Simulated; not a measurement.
# What other settings do to the phonons of BaCS3 (built on the sites of a database entry of BaCO3), part 2 of 3

Wanted: the effect of changed and faulty phonon settings on BaCS3 (built on the sites of a database entry of BaCO3).

DFT PBEsol, scalar-relativistic, plane waves, PAW.

So far. Step 2 (Zone-centre response): Before it was imposed, the acoustic sum rule was missed by 5.3e-5 eV/Å² and the charge sum rule by 0.0019 e. Small misses are needed for a sound result but don't prove that mesh and cutoff are converged. The lowest optical mode is real, 54.5 cm⁻¹.

The structure was built from a prototype and need not be the compound's stable phase.

### Step 3. The dispersion

Stability and thermal properties need the whole zone. Linear response on a 2×2×2 q mesh gives force constants as far as a supercell of that size would, and the tensors from the zone-centre run are typed in so that the long-range dipole term is interpolated apart.

Input file input.yaml:

```yaml
crystal:
  lattice:
    - [3.2391003176, 1.8700954403, 3.0470884048]
    - [-3.2391003176, 1.8700954403, 3.0470884048]
    - [0.0, -3.7401908806, 3.0470884048]
  atoms:
    - { symbol: Ba, position: [0.1057154144, 0.1057154144, 0.1057154144] }
    - { symbol: C, position: [0.4513926755, 0.4513926755, 0.4513926755] }
    - { symbol: S, position: [0.1386536028, 0.5961196436, 0.5961196436] }
    - { symbol: S, position: [0.5961196436, 0.1386536028, 0.5961196436] }
    - { symbol: S, position: [0.5961196436, 0.5961196436, 0.1386536028] }
kpoints:
  mp_grid: { grid: [6, 6, 6] }
hamiltonian:
  xc: pbesol
scf:
  occupations: { method: fixed }
output:
  eigenvalues: true
phonons:
  method: dfpt
  qmesh: [2, 2, 2]
  temperatures: { t_max: 1000, t_step: 50 }
  qpath:
    path:
      - [[0.0, 0.0, 0.0], [0.5, 0.5, 0.5], [0.58222208, 0.41777792, 0.5]]
      - [[0.5, -0.41777792, 0.41777792], [0.5, 0.0, 0.0], [0.0, 0.0, 0.0], [0.45888896, -0.45888896, 0.0]]
      - [[0.54111104, 0.0, 0.45888896], [0.5, 0.0, 0.5], [0.0, 0.0, 0.0]]
    npoints: 10
  non_analytic_term:
    high_frequency_dielectric_tensor: [[7.0137, 0.0, 0.0], [0.0, 7.0137, 0.0], [0.0, 0.0, 4.5434]]
    born_effective_charges:
      - { species: Ba, tensor: [[3.0521, 0.0, 0.0], [0.0, 3.0521, 0.0], [0.0, 0.0, 2.6794]] }
      - { species: C, tensor: [[2.8407, 0.0, 0.0], [0.0, 2.8407, 0.0], [0.0, 0.0, -0.963]] }
      - { species: S, tensor: [[-2.3214, -0.6186, 0.1614], [-0.6186, -1.6071, 0.0932], [0.2456, 0.1418, -0.5721]] }
      - { species: S, tensor: [[-2.3214, 0.6186, -0.1614], [0.6186, -1.6071, 0.0932], [-0.2456, 0.1418, -0.5721]] }
      - { species: S, tensor: [[-1.25, 0.0, 0.0], [0.0, -2.6786, -0.1863], [0.0, -0.2836, -0.5721]] }
    source: "zone-centre run at this cell"
```

Run with:

```sh
dft run input.yaml --threads 8 --pin off --max-ram 14336MiB --backend cpu --events-out ev --progress --plain --runs-dir out
```

Numbers of over 12 decimals in the logs are rounded to 6 here.

What it wrote:

```text
Warning: phonons: the dynamical matrix that this run interpolates holds no multipole term above the dipole-dipole one, and a site of this crystal is no centre of inversion, so its interpolated transverse optical and acoustic branches and sound speeds can stay off near Gamma, and the density of states and the thermodynamics with them. What a run solves at a wave vector of phonons.qpoints, Gamma apart, where the deck admits one, is free of this, and under fd what a larger phonons.supercell samples
[...]
Crystal: 5 atoms, lattice volume = 110.745 Å³
Basis set: ecut = 420 eV, 2165 PW (Γ), exchange–correlation on 72×72×72 points (8 copies of the dense FFT grid, shifted against one another)
Bands: 21, of which v1, the nominal top of the filled ones, is band 16 counted from 1 (15 counted from 0)
Symmetry: 6 space group operations
k-points: 32 of 216 (time reversal used)
[...]
SCF iter   1: F=—  HF=-8767.755930 eV  |F-HF|=—  |Δ(HF+E_count)|=         —  Δρ=5.03e-3  dr2=3.91e-2  ethr=1.77e-3  ⟨swp⟩=4.8  Hψ=3172  notcnv=0  defer=88
[...]
SCF iter  10: F=-8767.744773 eV  HF=-8767.744773 eV  |F-HF|=5.46e-12  |Δ(HF+E_count)|=  1.27e-11  Δρ=1.64e-8  dr2=4.43e-13  ethr=1.00e-12  ⟨swp⟩=11.6  Hψ=4950  notcnv=0
SCF 1 converged in 10 iterations: F = -8767.744773 eV  dr2 = 4.43e-13
[...]
NSCF: frozen V_eff on 32 k-points
[...]
DFPT response loops at q = (0, 0, 0) (fractional): preconditioner auto → Resta (q_TF=auto, 2.218 Å⁻¹)  ε∞=9.3 (no band partly filled); β = 1.00, the filter's whole step (`scf.mixing.beta` (0.50) is not read by the response loops at its default; to damp them type it under 1.00, their step now; it binds the ground state too); Broyden in place of MSR1
[...]
SCF converged after 10 iterations
Free energy (F): -8767.744773 eV
[...]
Internal energy: -8767.744773 eV  (E = F + TS)
E sigma→0 (E₀):  -8767.744773 eV
Fermi energy:    6.738064 eV
[...]
--- Band table (eV; the first three rows and the last of 32) ---
  k-point 0: bands = [... 12 lower, 4.3965, 5.7166, 5.7166, 5.9799, 8.1980, 9.1461, 9.1461, 9.2093, ... 1 higher]
  k-point 1: bands = [... 12 lower, 4.4656, 5.4588, 5.5089, 5.8011, 8.2092, 9.3047, 9.5209, 9.5866, ... 1 higher]
  k-point 2: bands = [... 12 lower, 4.3327, 5.2011, 5.2073, 5.4512, 8.3919, 9.7316, 10.3059, 10.5838, ... 1 higher]
  k-point 31: bands = [... 12 lower, 4.8288, 6.2056, 6.2056, 6.7381, 7.4291, 9.3914, 10.9079, 10.9079, ... 1 higher]
--- Phonons (Γ-DFPT): 6 representative perturbations + reference (Σ response iterations 18) ---
  ASR residual: 1.946e-5 → 0.000e0 eV/Å²; symmetrization residual: 1.301e-6 eV/Å²
  ASR residual per site (eV/Å²): 4.04e-6 3.29e-6 1.89e-5 1.89e-5 1.95e-5
[...]
--- Phonons (arbitrary-q DFPT): 4 irreducible q on the 2×2×2 mesh ---
  q = [0.0000, 0.0000, 0.0000] (star 1, of the zone-centre solve; hermiticity 8.57e-8, symmetrization 6.47e-10): -0.00 -0.00 -0.00 54.47 107.61 107.61 123.20 123.20 129.47 300.90 300.90 489.26 524.55 906.23 906.23
  q = [0.0000, 0.0000, -0.5000] (star 3, 12 solved perturbations in 948 linear systems a pass and spin channel, the states on 112 of 216 k-point pairs; hermiticity 6.76e-8, symmetrization 2.37e-14): 41.12 41.41 77.31 91.62 105.10 111.83 128.26 141.08 156.56 295.25 311.81 486.15 518.52 891.90 934.21
[...]
sum rule: each row above includes the acoustic sum rule's correction from the zone centre's row sums; it moved no ω² by more than (0.42 cm⁻¹)²
  mesh force constants: q→R imaginary residual 0.00e0; ASR residual 1.946e-5 → 0.000e0 eV/Å²; symmetrization residual 4.263e-14 eV/Å²
  interpolated dispersion: 74 rows × 15 modes
  density of states and harmonic sums: on the 14×14×14 q-mesh, interpolated from the force constants of a 2×2×2 supercell (with the dipole–dipole term of supplied tensors)
  largest difference from the sums on the solved wave vectors: F 1.20e-1 eV, S 1.57e-4 and C_V 3.74e-5 eV/K
  zero-point energy: 0.267076 eV/cell   skipped modes (ω ≤ 0): 70, of them read as no rigid motion or as one in doubt: 67 (1.895e-1 modes/cell left out, lowest -54.93 cm⁻¹)   left out of the sums: 1.27e-2 of the cell's modes: C_V's classical limit lies that fraction below 3 k_B per atom; for a crystal, a wire or a layer, F and S can be off by more, and a phonons.interpolated_qmesh denser along its periods is the remedy for the sampling
```

Run time: 2.3 min. Hardware: 8 threads of Arm Neoverse N1, shared host; peak memory 1.1 GiB; 17 min of CPU time.

This step gave:

```yaml
sum_rule_residual_before_enforcement: 1.95e-5 eV/Å²
lowest_frequency_on_the_path: -54.93 cm⁻¹
highest_frequency_on_the_path_or_at_a_solved_wavevector: 942.6 cm⁻¹
lowest_mode_on_the_q_mesh_acoustic_modes_at_gamma_apart: -54.93 cm⁻¹
```

Frequencies (cm⁻¹) solved at each irreducible wavevector; negative means imaginary. Frequencies by wavevector, by row:

```
q in reciprocal lattice units  star  mode 1  mode 2  mode 3  mode 4  mode 13  mode 14  mode 15
                        0 0 0     1       0       0       0    54.5    524.5    906.2    906.2
                     0 0 -0.5     3    41.1    41.4    77.3    91.6    518.5    891.9    934.2
                  0 -0.5 -0.5     3    35.2    47.3    67.3    83.1    517.4    921.5    923.2
               -0.5 -0.5 -0.5     1   -54.9   -54.9      49      80    522.6    942.6    942.6
```

Symmetry leaves 4 wavevectors to solve. The lowest mode among them, the acoustic zeros apart, lies at q = (-0.5, -0.5, -0.5) and is imaginary, 54.9i cm⁻¹, so the energy falls along it.

### Step 4. Test: SCF threshold 1e-05 eV

The change under test: SCF threshold 1e-05 eV. Left out, the threshold of a response run is 1e-10 eV or tighter, since second derivatives need a tighter ground state than energies do; the typed value is looser. Against the base run the input also has its own field response in place of the typed tensors and a cap on SCF iterations.

input.yaml, the sections that differ from step 3:

```yaml
scf:
  occupations: { method: fixed }
  max_iter: 50
  convergence: { dr2_threshold: 1.0e-05 }
phonons:
  method: dfpt
  dielectric: true
  rigid_motions: translations
  qmesh: [2, 2, 2]
  temperatures: { t_max: 1000, t_step: 50 }
  qpath:
    path:
      - [[0.0, 0.0, 0.0], [0.5, 0.5, 0.5], [0.58222208, 0.41777792, 0.5]]
      - [[0.5, -0.41777792, 0.41777792], [0.5, 0.0, 0.0], [0.0, 0.0, 0.0], [0.45888896, -0.45888896, 0.0]]
      - [[0.54111104, 0.0, 0.45888896], [0.5, 0.0, 0.5], [0.0, 0.0, 0.0]]
    npoints: 10
# crystal, kpoints, hamiltonian, output: as in step 3
```

What it wrote:

```text
[...]
Crystal: 5 atoms, lattice volume = 110.745 Å³
Basis set: ecut = 420 eV, 2165 PW (Γ), exchange–correlation on 72×72×72 points (8 copies of the dense FFT grid, shifted against one another)
Bands: 21, of which v1, the nominal top of the filled ones, is band 16 counted from 1 (15 counted from 0)
Symmetry: 6 space group operations
k-points: 112 of 216 (irreducible under 1 space group operation, time reversal used)
[...]
SCF iter   1: F=—  HF=-8767.755925 eV  |F-HF|=—  |Δ(HF+E_count)|=         —  Δρ=5.03e-3  dr2=3.91e-2  ethr=1.77e-3  ⟨swp⟩=4.8  Hψ=11100  notcnv=0  defer=317
[...]
SCF iter   6: F=-8767.744773 eV  HF=-8767.744773 eV  |F-HF|=1.14e-7  |Δ(HF+E_count)|=   9.26e-7  Δρ=1.24e-5  dr2=1.87e-7  ethr=2.63e-8  ⟨swp⟩=14.7  Hψ=25884  notcnv=0
SCF 1 converged in 6 iterations: F = -8767.744773 eV  dr2 = 1.87e-7
[...]
Bands: 17, of which v1, the nominal top of the filled ones, is band 16 counted from 1 (15 counted from 0)
k-points: 60 of 512 (time reversal used)
[...]
Eigensolver: Dense (60 Hₖ)
SCF iter   1: F=—  HF=-8767.739752 eV  |F-HF|=—  |Δ(HF+E_count)|=         —  Δρ=1.01e-4  dr2=3.45e-6  ethr=1.00e-1
[...]
SCF iter   4: F=-8767.739755 eV  HF=-8767.739755 eV  |F-HF|=2.15e-9  |Δ(HF+E_count)|=   3.82e-8  Δρ=2.07e-6  dr2=6.40e-9  ethr=3.69e-10
SCF 1 converged in 4 iterations: F = -8767.739755 eV  dr2 = 6.40e-9
[...]
SCF converged after 6 iterations
Free energy (F): -8767.744773 eV
[...]
Internal energy: -8767.744773 eV  (E = F + TS)
E sigma→0 (E₀):  -8767.744773 eV
Fermi energy:    6.738162 eV
[...]
--- Band table (eV; the first three rows and the last of 112) ---
  k-point 0: bands = [... 12 lower, 4.3966, 5.7166, 5.7166, 5.9800, 8.1980, 9.1462, 9.1462, 9.2094, ... 1 higher]
  k-point 1: bands = [... 12 lower, 4.4656, 5.4589, 5.5089, 5.8011, 8.2092, 9.3048, 9.5210, 9.5867, ... 1 higher]
  k-point 2: bands = [... 12 lower, 4.3327, 5.2012, 5.2073, 5.4513, 8.3919, 9.7317, 10.3060, 10.5839, ... 1 higher]
  k-point 111: bands = [... 12 lower, 4.8289, 6.2057, 6.2057, 6.7382, 7.4291, 9.3915, 10.9079, 10.9079, ... 1 higher]
[...]
ASR residual: 7.899e-3 → 0.000e0 eV/Å²; symmetrization residual: 1.257e-6 eV/Å²
  ASR residual per site (eV/Å²): 4.54e-3 2.28e-3 7.43e-3 7.43e-3 7.90e-3
[...]
ε∞ (high-frequency dielectric tensor):
        7.010658     0.000000     0.000000
        0.000000     7.010658    -0.000000
        0.000000     0.000000     4.541203
  ε⁰ (static dielectric tensor: ions relaxed, cell fixed):
       13.206528    -0.000000    -0.000000
       -0.000000    13.206528     0.000000
       -0.000000     0.000000    21.847655
  ε⁰ − ε∞ (ionic part):
        6.195871    -0.000000    -0.000000
       -0.000000     6.195871     0.000000
       -0.000000     0.000000    17.306452
[...]
Born effective charges Z* (e; rows j = field, columns β = displacement):
    site 0:
         3.05154    0.00000    0.00000
         0.00000    3.05154    0.00000
         0.00000   -0.00000    2.67918
    site 1:
         2.83933    0.00000    0.00000
         0.00000    2.83933   -0.00000
         0.00000   -0.00000   -0.96258
    site 2:
        -2.32006   -0.61737    0.16082
        -0.61737   -1.60718    0.09285
         0.24538    0.14167   -0.57220
    site 3:
        -2.32006    0.61737   -0.16082
         0.61737   -1.60718    0.09285
        -0.24538    0.14167   -0.57220
    site 4:
        -1.25074   -0.00000   -0.00000
         0.00000   -2.67651   -0.18570
        -0.00000   -0.28334   -0.57220
  Z* charge neutrality: 3.021e-3 e pre-enforcement
  solved inside a basis spanned on kpoints, on 8×8×8 k-points, its susceptibility summed on 10×10×10: ε∞ is read to err by 2.4e-2, Z* by 2.6e-2 e (field_mesh: kpoints solves on kpoints); Z* is corrected for what the basis lacks
  optical modes at Γ without the LO–TO term, one row a degenerate level:
      ω (cm⁻¹)  modes    IR ((D/Å)²/amu)
         54.46      1             2.6512
        107.61      2             6.2979
        123.20      2             0.5922
        129.46      1             0.0000
        300.91      2             0.4475
        489.27      1             0.5302
        524.55      1             0.6844
        906.23      2            45.6783
  optical modes at Γ + LO–TO along q̂ = [1.0000, 0.0000, 0.0000]:
      ω (cm⁻¹)  modes    IR ((D/Å)²/amu)
         54.46      1             2.6512
        107.61      1             3.1489
        121.23      1             0.0828
        123.20      1             0.2961
        129.46      1             0.0000
        144.11      1             2.8268
        300.91      1             0.2238
        301.96      1             0.2392
[...]
optical modes at Γ + LO–TO along q̂ = [0.0000, 1.0000, 0.0000]:
      ω (cm⁻¹)  modes    IR ((D/Å)²/amu)
[...]
489.27      1             0.5302
        524.55      1             0.6844
        906.23      1            22.8392
        940.60      1            23.3591
  optical modes at Γ + LO–TO along q̂ = [0.0000, 0.0000, 1.0000]:
      ω (cm⁻¹)  modes    IR ((D/Å)²/amu)
        107.61      2             6.2979
        118.22      1             2.5404
        123.20      2             0.5922
        129.46      1             0.0000
        300.91      2             0.4475
        491.47      1             0.4881
        527.61      1             0.8373
        906.23      2            45.6783
--- Phonons (arbitrary-q DFPT): 4 irreducible q on the 2×2×2 mesh ---
[...]
interpolated dispersion: 74 rows × 15 modes
[...]
```

Wall time 3.2 min (8 threads); peak memory 1.6 GiB; 24 min of CPU time.

Numbers from this step:

| Quantity | Value |
| --- | --- |
| gap on the k-mesh | 0.6909 eV |
| sum-rule residual before enforcement | 0.007899 eV/Å² |
| miss of the charge sum rule | 0.003021 e |
| estimated error of the dielectric tensor | 0.02413 |
| estimated error of the Born charges | 0.02613 e |
| lowest optical zone-centre mode | 54.46 cm⁻¹ |
| mean high-frequency dielectric constant | 6.188 |
| largest Born charge (third of the trace) | 2.927 e |

Frequencies (cm⁻¹) solved at each irreducible wavevector; negative means imaginary. Frequencies by wavevector, by row:

| q in reciprocal lattice units | star | mode 1 | mode 2 | mode 3 | mode 4 | mode 13 | mode 14 | mode 15 |
| --- | --- | --- | --- | --- | --- | --- | --- | --- |
| 0 0 0 | 1 | 0 | 0 | 0 | 54.5 | 524.5 | 906.2 | 906.2 |
| 0 0 -0.5 | 3 | 41.1 | 41.4 | 77.3 | 91.6 | 518.5 | 891.9 | 934.2 |
| 0 -0.5 -0.5 | 3 | 35.2 | 47.3 | 67.3 | 83.1 | 517.4 | 921.5 | 923.2 |
| -0.5 -0.5 -0.5 | 1 | -54.9 | -54.9 | 49 | 80 | 522.6 | 942.6 | 942.6 |

Without the LO-TO term. Patterns of degenerate modes are one choice out of their space. Modes at Γ, with each element's share of the kinetic energy:

| mode | frequency (cm⁻¹) | symmetry | Ba % | C % | S % |
| --- | --- | --- | --- | --- | --- |
| 1 | 0.0 | acoustic | 56 | 5 | 39 |
| 2 | 0.0 | acoustic | 56 | 5 | 39 |
| 3 | 0.0 | acoustic | 56 | 5 | 39 |
| 4 | 54.5 | A1 | 44 | 5 | 51 |
| 5 | 107.6 | E | 35 | 6 | 58 |
| 6 | 107.6 | E | 35 | 6 | 58 |
| 7 | 123.2 | E | 8 | 2 | 90 |
| 8 | 123.2 | E | 8 | 2 | 90 |
| 9 | 129.5 | A2 | 0 | 0 | 100 |
| 10 | 300.9 | E | 1 | 4 | 95 |
| 11 | 300.9 | E | 1 | 4 | 95 |
| 12 | 489.3 | A1 | 0 | 72 | 28 |
| 13 | 524.5 | A1 | 0 | 19 | 81 |
| 14 | 906.2 | E | 0 | 83 | 17 |
| 15 | 906.2 | E | 0 | 83 | 17 |

With SCF threshold 1e-05 eV the modes on the same q mesh, paired by rank, move by less than 0.1 cm⁻¹.

The log warns of the k mesh: “the force constants stand on the 6×6×6 k-mesh, whose period is 12.65 times the interband length at k = (-0.5000, -0.5000, -0.5000), direct gap 0.691 eV, under 14: take them and everything formed from them as unconverged”.

(Continued in part 3 of 3.)

[Logs are printed without paths, hosts, clocks, repeated set-up lines and the standing remarks that a program may print on its own settings, such as how far it seeks lower states.]

[Hosts, paths, dates, database ids (printed as entryN), source tags and the programs' standing remarks are cut or masked in the printed files.]
